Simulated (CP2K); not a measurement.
## Core excitations of trioxane

Where do the core excitations of trioxane lie (C K edge), and which settings decide that?

Calculated with CP2K 2026.2; linear-response TDDFT with core-valence separation, all-electron GAPW.

## Step 1: Starting point

Bond lengths: C1–O2 1.416 Å, O2–C3 1.416 Å, C3–O4 1.416 Å, O4–C5 1.416 Å, C1–O6 1.416 Å, C5–O6 1.416 Å, C1–H7 1.094 Å, C1–H8 1.098 Å, C3–H9 1.098 Å, C3–H10 1.094 Å, C5–H11 1.098 Å, C5–H12 1.094 Å. Angles: C1–O2–C3 109.2°, O2–C1–O6 111.6°, O2–C1–H7 108.0°, O2–C1–H8 110.7°, O6–C1–H7 108.0°, O6–C1–H8 110.7°, H7–C1–H8 107.5°, O2–C3–O4 111.6°, O2–C3–H9 110.7°, O2–C3–H10 108.0°, O4–C3–H9 110.7°, O4–C3–H10 108.0°, H9–C3–H10 107.5°, C3–O4–C5 109.2°.

## Step 2: Geometry

The start structure is a rough guess, built from the bonding pattern.

Input file run.inp:

```
&GLOBAL
  PROJECT mol
  RUN_TYPE GEO_OPT
  PRINT_LEVEL LOW
  PREFERRED_DIAG_LIBRARY SCALAPACK
&END GLOBAL
&MOTION
  &GEO_OPT
    OPTIMIZER BFGS
    MAX_ITER 60
    MAX_FORCE 6.0E-4
    MAX_DR 6.0E-3
    RMS_DR 3.0E-3
  &END GEO_OPT
&END MOTION
&FORCE_EVAL
  &DFT
    BASIS_SET_FILE_NAME BASIS_MOLOPT_UZH
    POTENTIAL_FILE_NAME POTENTIAL_UZH
    CHARGE 0
    &MGRID
      CUTOFF 320
      REL_CUTOFF 40
    &END MGRID
    &SCF
      EPS_SCF 1.0E-6
      MAX_SCF 60
    &END SCF
    &XC
      &XC_FUNCTIONAL PBE
      &END XC_FUNCTIONAL
    &END XC
  &END DFT
  &SUBSYS
    &CELL
      ABC 11 11 11
      PERIODIC XYZ
    &END CELL
    &TOPOLOGY
      &CENTER_COORDINATES
      &END CENTER_COORDINATES
    &END TOPOLOGY
    &COORD
      C     1.277600    0.019600    0.383200
      O     0.401700    0.916100    1.041800
      C    -0.797400    1.027300    0.297200
      O    -1.420400   -0.231900    0.121300
      C    -0.518300   -1.111900   -0.524000
      O     0.684900   -1.254300    0.208600
      H     2.167900   -0.103600    1.006800
      H     1.603700    0.432000   -0.580200
      H    -0.610100    1.507100   -0.672000
      H    -1.484400    1.670100    0.855400
      H    -0.312300   -0.775200   -1.548100
      H    -0.993100   -2.095200   -0.590100
    &END COORD
    &KIND C
      BASIS_SET TZV2P-MOLOPT-PBE-GTH-q4
      POTENTIAL GTH-PBE-q4
    &END KIND
    &KIND O
      BASIS_SET TZV2P-MOLOPT-PBE-GTH-q6
      POTENTIAL GTH-PBE-q6
    &END KIND
    &KIND H
      BASIS_SET TZV2P-MOLOPT-PBE-GTH-q1
      POTENTIAL GTH-PBE-q1
    &END KIND
  &END SUBSYS
&END FORCE_EVAL
```

The run is started by

```sh
> OMP_NUM_THREADS=2 cp2k.psmp -i run.inp -o run.out
```

Numbers of over 12 decimals in the logs are rounded to 6 here.

The log of the run:

```text
 [... set-up and first SCF ...]
    14 DIIS/Diag.  0.47E-06    0.8     0.00000030       -68.6686699915 -9.95E-13
  *** SCF run converged in    14 steps ***
  Electronic density on regular grids:        -35.9999999820        0.0000000180
  Core density on regular grids:               35.9999999982       -0.0000000018
  Total charge density on r-space grids:        0.0000000163
  Total charge density g-space grids:           0.0000000163
  Overlap energy of the core charge distribution:               1.66257e-06
[...]
Total charge density on r-space grids:        0.0000002542
  Total charge density g-space grids:           0.0000002542
  Overlap energy of the core charge distribution:               1.41475e-06
  Self energy of the core charge distribution:               -173.057971
  Core Hamiltonian energy:                                     51.090507
  Hartree energy:                                              71.203373
  Exchange-correlation energy:                                -17.906917
  Total energy:                                               -68.671007
 ENERGY| Total FORCE_EVAL ( QS ) energy [hartree]            -68.671007
```

Elapsed: 3.5 min, on 2 threads of Arm Neoverse V1, shared host; peak memory 0.75 GiB; 5.9 min of CPU time.

The optimisation converged. Bond lengths (Å): C1–O2 1.426, C1–O6 1.426, O2–C3 1.421, C3–O4 1.421, O4–C5 1.428, C5–O6 1.428, C–H 1.094 to 1.111.

## Step 3: C K edge, PBEh(45%), aug-cc-pVDZ

One atom of each bonding pattern is excited: C1 (bonded to 2 O and 2 H), counted 3 times.

Input file run.inp:

```
&GLOBAL
  PROJECT mol
  RUN_TYPE ENERGY
  PRINT_LEVEL LOW
  PREFERRED_DIAG_LIBRARY SCALAPACK
&END GLOBAL
&FORCE_EVAL
  &DFT
    BASIS_SET_FILE_NAME EMSL_BASIS_SETS
    POTENTIAL_FILE_NAME POTENTIAL
    AUTO_BASIS RI_XAS MEDIUM
    CHARGE 0
    &MGRID
      CUTOFF 300
      REL_CUTOFF 50
      NGRIDS 5
    &END MGRID
    &QS
      METHOD GAPW
    &END QS
    &POISSON
      PERIODIC NONE
      PSOLVER WAVELET
    &END POISSON
    &SCF
      SCF_GUESS ATOMIC
      EPS_SCF 1.0E-07
      MAX_SCF 60
    &END SCF
    &XC
      &XC_FUNCTIONAL
        &HYB_GGA_XC_PBEH
          _BETA 0.45
        &END HYB_GGA_XC_PBEH
      &END XC_FUNCTIONAL
      &HF
        FRACTION 0.45
        &MEMORY
          MAX_MEMORY 6000
        &END MEMORY
      &END HF
    &END XC
    &XAS_TDP
      &DONOR_STATES
        DEFINE_EXCITED BY_INDEX
        ATOM_LIST 1
        STATE_TYPES 1s
        N_SEARCH 6
        LOCALIZE
      &END DONOR_STATES
      TAMM_DANCOFF T
      N_EXCITED 30
      GRID C 150 200
      &KERNEL
        RI_REGION 3
        &XC_FUNCTIONAL
          &HYB_GGA_XC_PBEH
            _BETA 0.45
          &END HYB_GGA_XC_PBEH
        &END XC_FUNCTIONAL
        &EXACT_EXCHANGE
          FRACTION 0.45
        &END EXACT_EXCHANGE
      &END KERNEL
    &END XAS_TDP
    &LOCALIZE
    &END LOCALIZE
  &END DFT
  &SUBSYS
    &CELL
      ABC 12 12 12
      PERIODIC NONE
    &END CELL
    &TOPOLOGY
      &CENTER_COORDINATES
      &END CENTER_COORDINATES
    &END TOPOLOGY
    &COORD
      C     1.280827   -0.007578    0.387794
      O     0.410842    0.909369    1.047265
      C    -0.781618    1.051556    0.287877
      O    -1.433127   -0.200720    0.123978
      C    -0.538719   -1.107200   -0.521323
      O     0.669711   -1.284673    0.217938
      H     2.159706   -0.144899    1.025217
      H     1.563797    0.400840   -0.605738
      H    -0.541373    1.482193   -0.707744
      H    -1.455488    1.704599    0.851211
      H    -0.295963   -0.724503   -1.535128
      H    -1.038597   -2.078983   -0.571349
    &END COORD
    &KIND C
      BASIS_SET aug-cc-pVDZ
      POTENTIAL ALL
    &END KIND
    &KIND O
      BASIS_SET aug-cc-pVDZ
      POTENTIAL ALL
    &END KIND
    &KIND H
      BASIS_SET aug-cc-pVDZ
      POTENTIAL ALL
    &END KIND
  &END SUBSYS
&END FORCE_EVAL
```

The log of the run:

```text
[banner, memory and clock lines left out]
 [... set-up lines ...]
 [... banner ...]
 TOTAL NUMBERS AND MAXIMUM NUMBERS
  Total number of            - Atomic kinds:                                   3
                             - Atoms:                                         12
                             - Shell sets:                                    78
                             - Shells:                                        84
                             - Primitive Cartesian functions:                144
                             - Cartesian basis functions:                    204
                             - Spherical basis functions:                    192
  Maximum angular momentum of the orbital basis functions:                     2
 SCF PARAMETERS         Density guess:                                    ATOMIC
                        max_scf:                                              60
                        max_scf_history:                                       0
                        max_diis:                                              4
                        eps_scf:                                        1.00E-07
                        eps_scf_history:                                0.00E+00
                        eps_diis:                                       1.00E-01
                        eps_eigval:                                     1.00E-05
                        level_shift [a.u.]:                             0.000000
                        Mixing method:                           DIRECT_P_MIXING
                        No outer SCF
 Extrapolation method: initial_guess
 Number of electrons:                                                         48
 Number of occupied orbitals:                                                 24
 Number of molecular orbitals:                                                24
 Number of orbital functions:                                                192
 Number of independent orbital functions:                                    192
 SCF WAVEFUNCTION OPTIMIZATION
  Step     Update method      Time    Convergence         Total energy    Change
     1 P_Mix/Diag. 0.40E+00   16.4     0.53457626      -344.7983297553 -3.45E+02
     2 P_Mix/Diag. 0.40E+00    2.9     0.31667541      -343.9666438057  8.32E-01
     3 P_Mix/Diag. 0.40E+00    2.9     0.19255610      -343.6027575912  3.64E-01
     4 P_Mix/Diag. 0.40E+00    2.9     0.11758007      -343.4351770426  1.68E-01
     5 P_Mix/Diag. 0.40E+00    2.9     0.07192212      -343.3534592312  8.17E-02
     6 DIIS/Diag.  0.42E-02    2.9     0.04585608      -343.3114260965  4.20E-02
     7 DIIS/Diag.  0.41E-03    2.9     0.00081194      -343.2588340589  5.26E-02
     8 DIIS/Diag.  0.10E-03    2.9     0.00030222      -343.2588350499 -9.91E-07
     9 DIIS/Diag.  0.87E-04    2.9     0.00006498      -343.2588351393 -8.94E-08
    10 DIIS/Diag.  0.20E-04    2.9     0.00002373      -343.2588351503 -1.10E-08
    11 DIIS/Diag.  0.82E-05    2.9     0.00000439      -343.2588351520 -1.72E-09
    12 DIIS/Diag.  0.50E-05    2.9     0.00000148      -343.2588351520 -4.46E-11
    13 DIIS/Diag.  0.68E-06    2.9     0.00000027      -343.2588351521 -2.50E-11
    14 DIIS/Diag.  0.12E-06    2.9     0.00000009      -343.2588351521 -5.12E-13
  *** SCF run converged in    14 steps ***
  Electronic density on regular grids:        -36.8361584083       11.1638415917
  Core density on regular grids:               48.0000000000       -0.0000000000
  Hard and soft densities (Lebedev):         -213.7232157248     -202.5593736582
  Total Rho_soft + Rho1_hard - Rho1_soft      -48.0000004749
  Total charge density (r-space):              -0.0000004749
  Total Rho_soft + Rho0_soft (g-space):        -0.0000005706
  Overlap energy of the core charge distribution:               3.9221e-06
  Self energy of the core charge distribution:               -314.531444
  Core Hamiltonian energy:                                    -38.520880
  Hartree energy:                                             102.373997
  Exchange-correlation energy:                                -10.883743
  Hartree-Fock Exchange energy:                               -19.052993
  GAPW| Exc from hard and soft atomic rho1:                   -13.980219
  GAPW| local Eh = 1 center integrals:                        -48.663556
  Total energy:                                              -343.258835
  !===========================================================================!
  !                              XAS TDP                                      !
  !    Starting TDDFPT driven X-rays absorption spectroscopy calculations     !
  !===========================================================================!
  # Create and initialize the XAS_TDP environment
 LOCALIZE| The spread relative to a set of orbitals is computed
 LOCALIZE| Orbitals to be localized: Those with index between          1 and        6
 LOCALIZE| Spread defined by the Berry phase operator
 LOCALIZE| Optimal unitary transformation generated by Jacobi algorithm
  XAS_TDP| Reference calculation: Restricted Closed-Shell Kohn-Sham
  XAS_TDP| Tamm-Dancoff Approximation (TDA): On
  XAS_TDP| Transition Dipole Representation: VELOCITY
  XAS_TDP| EPS_PGF_XAS: 1.0E-05 (= EPS_PGF_ORB)
  XAS_TDP| EPS_FILTER: 1.0E-10
  XAS_TDP| Radial Grid(s) Info: Kind,  na,  nr
                                   C, 150, 200
  XAS_TDP| RI Region's Radius:  3.00 Ang
  XAS_TDP| XC Kernel Functional(s) used for the kernel:
 [... set-up lines ...]
  XAS_TDP| Exact Exchange Kernel: Yes
  EXACT_EXCHANGE| Scale: 0.450
  EXACT_EXCHANGE| Potential : Coulomb
  EXACT_EXCHANGE| EPS_SCREENING: 1.0E-08
  XAS_TDP| Overlap matrix occupation:  1.00
  # Localizing core orbitals for better identification
    Spread Functional     sum_in -w_i ln(|z_in|^2)    sum_in w_i(1-|z_in|^2)
                          sum_in w_i(1-|z_in|^2)/n
    Initial Spread (Berry) :                 0.5870215264        0.5861029140
                                             0.0976838190
    Localization by iterative Jacobi rotation
    Localization  for spin   1 converged in      2 iterations
    Spread Functional     sum_in -w_i ln(|z_in|^2)    sum_in w_i(1-|z_in|^2)
                          sum_in w_i(1-|z_in|^2)/n
    Total Spread (Berry) :                   0.4554673012        0.4549866466
                                             0.0758311078
  # Diagonalize localized MOs wrt the KS matrix in the subspace of each excited
    atom for better donor state identification.
  # Assign the relevant subset of the    6  lowest energy MOs to excited atoms
                    Associated    Associated        Distance to   MO spread (Ang^2)
  Spin  MO index    atom index     atom kind    MO center (Ang)   -w_i ln(|z_ij|^2)
     1         5             1             C          1.064E-04           2.754E-02
  # Integrating the xc kernel on the atomic grids ...
      Excited atom, natoms in RI_REGION:
                 1                   10
  # Computing the RI 3-center Coulomb integrals ...
  # Computing the RI 3-center Exchange integrals for batch    1(/   1) of 1 atoms of kind: C
  # Start of calculations for donor state of type 1s for atom   1 of kind C
    The following localized MO(s) have been associated with the donor state(s)
    based on the overlap with the components of a minimal STO basis:
                                             Spin   MO index     overlap(sum)
                                                1          5          0.99644
    The next best overlap for spin 1 is 0.00000 for MO with index    1
    Mulliken population analysis retricted to the associated MO(s) yields:
                                                  Spin  MO index     charge
                                                     1         5      0.997
    Calculations done:
    First singlet XAS excitation energy (eV):                286.590399
  !===========================================================================!
  !     End of TDDFPT driven X-rays absorption spectroscopy calculations      !
  !===========================================================================!
 ENERGY| Total FORCE_EVAL ( QS ) energy [hartree]           -343.258835
```

Run time: 61 s. Hardware: 2 threads; peak memory 1.9 GiB; 1.8 min of CPU time.

192 basis functions. The leading line of an atom is its first one with 35 % of the strongest within 2.5 eV of its lowest line over the strength cut. The first lines with a strength over 0.0015, states within 0.01 eV together:

```tsv
atom	energy (eV)	states	strength, one atom
C1 (bonded to 2 O and 2 H), 3 alike	286.59	1	0.0280
	286.90	1	0.0432
	287.15	1	0.0261
	287.70	1	0.0165
	288.04	1	0.0022
	288.26	1	0.0037
	288.67	1	0.0051
```

On this uncorrected scale the thresholds (GW2X ionisation energy less its shift, from the run below) lie at C1 288.9 eV; lines above them are discretised continuum.

Broadened with Gaussians of full width 0.5 eV, alike atoms added (oscillator strength per eV; rows of zeros left out):

```tsv
E (eV)	sum
286.00	0.003
286.25	0.047
286.50	0.188
286.75	0.335
287.00	0.354
287.25	0.204
287.50	0.103
287.75	0.100
288.00	0.058
288.25	0.036
288.50	0.034
288.75	0.034
289.00	0.032
289.25	0.086
289.50	0.192
289.75	0.147
290.00	0.048
290.25	0.022
290.50	0.024
290.75	0.060
291.00	0.059
291.25	0.028
291.50	0.008
291.75	0.004
292.00	0.018
292.25	0.068
292.50	0.111
292.75	0.079
293.00	0.048
293.25	0.027
293.50	0.019
293.75	0.030
```

## Step 4: GW2X correction, C K edge

Changed: GW2X switched on. The orbitals of the earlier run with this functional and basis are copied in, so most of the SCF is skipped.

run.inp, as its differences from that of step 3:

```diff
@@ -25,3 +25,3 @@
     &SCF
-      SCF_GUESS ATOMIC
+      SCF_GUESS RESTART
       EPS_SCF 1.0E-07
@@ -64,2 +64,4 @@
       &END KERNEL
+      &GW2X
+      &END GW2X
     &END XAS_TDP
```

The log of the run:

```text
 [... SCF ...]
 Total energy:                                              -343.258835
 [...]
  # Start of calculations for donor state of type 1s for atom   1 of kind C
    The following localized MO(s) have been associated with the donor state(s)
    based on the overlap with the components of a minimal STO basis:
                                             Spin   MO index     overlap(sum)
                                                1          5          0.99644
    The next best overlap for spin 1 is 0.00000 for MO with index    1
    Mulliken population analysis retricted to the associated MO(s) yields:
                                                  Spin  MO index     charge
                                                     1         5      0.997
    - GW2X correction for donor MO with spin  1 and MO index    5:
                             iteration                convergence (eV)
                                     1                       11.412407
                                     2                        1.202919
                                     3                        0.006736
      Final GW2X shift for this donor MO (eV):   6.456208
    Calculations done:
    First singlet XAS excitation energy (eV):                293.046604
    Ionization potentials for XPS (GW2X):                    295.321257
  !===========================================================================!
  !     End of TDDFPT driven X-rays absorption spectroscopy calculations      !
  !===========================================================================!
 ENERGY| Total FORCE_EVAL ( QS ) energy [hartree]           -341.681864
```

The job ended after 25 s (2 threads; peak memory 1.9 GiB).

The closing ENERGY line (-341.682 Ha) differs from the SCF total energy (-343.259 Ha); it is printed after the GW2X step and isn't used here.

Against PBEh(45%) in aug-cc-pVDZ, the leading line moves by +6.46 eV, to 293.05 eV.

```tsv
atom	GW2X shift (eV)	core ionisation energy (eV)	leading line (eV)	term value (eV)
C1	6.46	295.32	293.05	2.27
```

## Step 5: Another functional, C K edge

Changed: functional from PBEh(45%) to PBEh(60%).

run.inp, as its differences from that of step 3:

```diff
@@ -32,3 +32,3 @@
         &HYB_GGA_XC_PBEH
-          _BETA 0.45
+          _BETA 0.60
         &END HYB_GGA_XC_PBEH
@@ -36,3 +36,3 @@
       &HF
-        FRACTION 0.45
+        FRACTION 0.6
         &MEMORY
@@ -57,3 +57,3 @@
           &HYB_GGA_XC_PBEH
-            _BETA 0.45
+            _BETA 0.60
           &END HYB_GGA_XC_PBEH
@@ -61,3 +61,3 @@
         &EXACT_EXCHANGE
-          FRACTION 0.45
+          FRACTION 0.6
         &END EXACT_EXCHANGE
```

The log of the run:

```text
 [... SCF ...]
 Total energy:                                              -343.274003
 [...]
  # Start of calculations for donor state of type 1s for atom   1 of kind C
    The following localized MO(s) have been associated with the donor state(s)
    based on the overlap with the components of a minimal STO basis:
                                             Spin   MO index     overlap(sum)
                                                1          5          0.99684
    The next best overlap for spin 1 is 0.00000 for MO with index    1
    Mulliken population analysis retricted to the associated MO(s) yields:
                                                  Spin  MO index     charge
                                                     1         5      0.997
    Calculations done:
    First singlet XAS excitation energy (eV):                290.973592
  !===========================================================================!
  !     End of TDDFPT driven X-rays absorption spectroscopy calculations      !
  !===========================================================================!
 ENERGY| Total FORCE_EVAL ( QS ) energy [hartree]           -343.274003
```

It took 64 s on 2 threads; peak memory 1.9 GiB; 1.9 min of CPU time.

Against PBEh(45%) in aug-cc-pVDZ, the leading line moves by +4.38 eV, to 290.97 eV; the strength of C1's goes from 0.0280 to 0.0548. The next line of C1 over the strength cut lies 0.02 eV higher, against 0.31.

(Part 1 of 2 ends here.)

[Banner, clock and machine lines of the logs are left out without a mark of their own.]

[Logs are printed without paths, hosts, clocks, repeated set-up lines and the standing remarks that a program may print on its own settings, such as how far it seeks lower states.]

[Hosts, paths, dates, database ids (printed as entryN), source tags and the programs' standing remarks are cut or masked in the printed files.]
